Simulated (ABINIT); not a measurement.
Entries from a set of simulations; values are calculated unless marked as measured. Some values are withheld and marked by numbers in brackets.

### AlBTe3 (Pm-3m): zone-centre phonons

The structure is cubic, space group Pm-3m (No. 221). The conventional cell has a = 4.809 Å, b = 4.809 Å, c = 4.809 Å, α = 90.00°, β = 90.00°, γ = 90.00°. Nearest to Al lie 12 Te at 3.40 Å. Nearest to B lie 6 Te at 2.40 Å. Nearest to Te lie 2 B at 2.40 Å and 4 Al at 3.40 Å. Farther neighbours and most contacts between anions are not listed.

```xyz
5
Lattice="4.8089 0.0000 0.0000 0.0000 4.8089 0.0000 0.0000 0.0000 4.8089" Properties=species:S:1:pos:R:3 pbc="T T T"
Al    0.0000    0.0000    0.0000
B     2.4045    2.4045    2.4045
Te    2.4045    2.4045    0.0000
Te    2.4045    0.0000    2.4045
Te    0.0000    2.4045    2.4045
```

| Property | Result |
| --- | --- |
| method | DFT LDA, scalar-relativistic, plane waves, PseudoDojo norm-conserving pseudopotentials |
| program | ABINIT 10.8.3 |
| settings of one run | cutoff 34 Ha, 6×6×6 k-mesh, nonlocal form spherical harmonics, Gaussian occupations, smearing width 0.01 Ha, q point (0, 0, 0), tolvrs 1.00e-10 |
| notes | The structure was built from a prototype and need not be the compound’s stable phase. These are harmonic frequencies at zero temperature: anharmonic shifts and linewidths and thermal expansion are left out. Spin-orbit coupling is left out, which can matter for the heavy elements here. In a metal the frequencies hang on the k mesh and the smearing, most of all near Kohn anomalies. |
| space group after relaxation | Pm-3m |
| volume per atom | 22.2 Å³ |
| highest optical zone-centre mode (no LO-TO term) | 219.7 cm⁻¹ |
| lowest optical zone-centre mode | [1] |
| imaginary optical modes at the zone centre (no q mesh in this session) | yes |

Q: Give the missing entries.

[1] lowest optical zone-centre mode (AlBTe3): -102.3 cm⁻¹. At the LDA level the optical modes of AlBTe3 (Pm-3m) at the zone centre run from 102i to 220 cm⁻¹, so the structure is a saddle point, with 3 modes beyond 10i cm⁻¹ there.

Wall times in the study that this comes from, which may hold more runs than are used here (ABINIT, LDA, AlBTe3, 5 atoms), on shared hosts:

| run | k-mesh | cutoff | hardware | runs | wall time |
| --- | --- | --- | --- | --- | --- |
| single point | 4×4×4 | 34 Ha | 4 MPI ranks of Arm Neoverse V1 | 1 | 29 s |
| relax cell and atoms | 4×4×4 | 34 Ha | 4 MPI ranks of Arm Neoverse V1 | 1 | 2.4 min |
| relax cell and atoms | 6×6×6 | 42 Ha | 4 MPI ranks of Arm Neoverse V1 | 1 | 7.3 min |
| single point | 6×6×6 | 34 Ha | 4 MPI ranks of Arm Neoverse V1 | 1 | 63 s |
| zone-centre linear response | 6×6×6 | 34 Ha | 4 MPI ranks of Arm Neoverse V1 | 1 | 7.9 min |
| zone-centre analysis | 6×6×6 | 34 Ha | 1 thread of Arm Neoverse V1 | 2 | 0.5 to 0.51 s each |

Each time is that of one step. Some steps read the files of earlier runs, which need not all be listed here.

[Host names and launcher messages were left out of these logs when they were recorded.]

[Logs are printed without paths, hosts, clocks, repeated set-up lines and the standing remarks that a program may print on its own settings, such as how far it seeks lower states.]

[Hosts, paths, dates, database ids (printed as entryN), source tags and the programs' standing remarks are cut or masked in the printed files.]
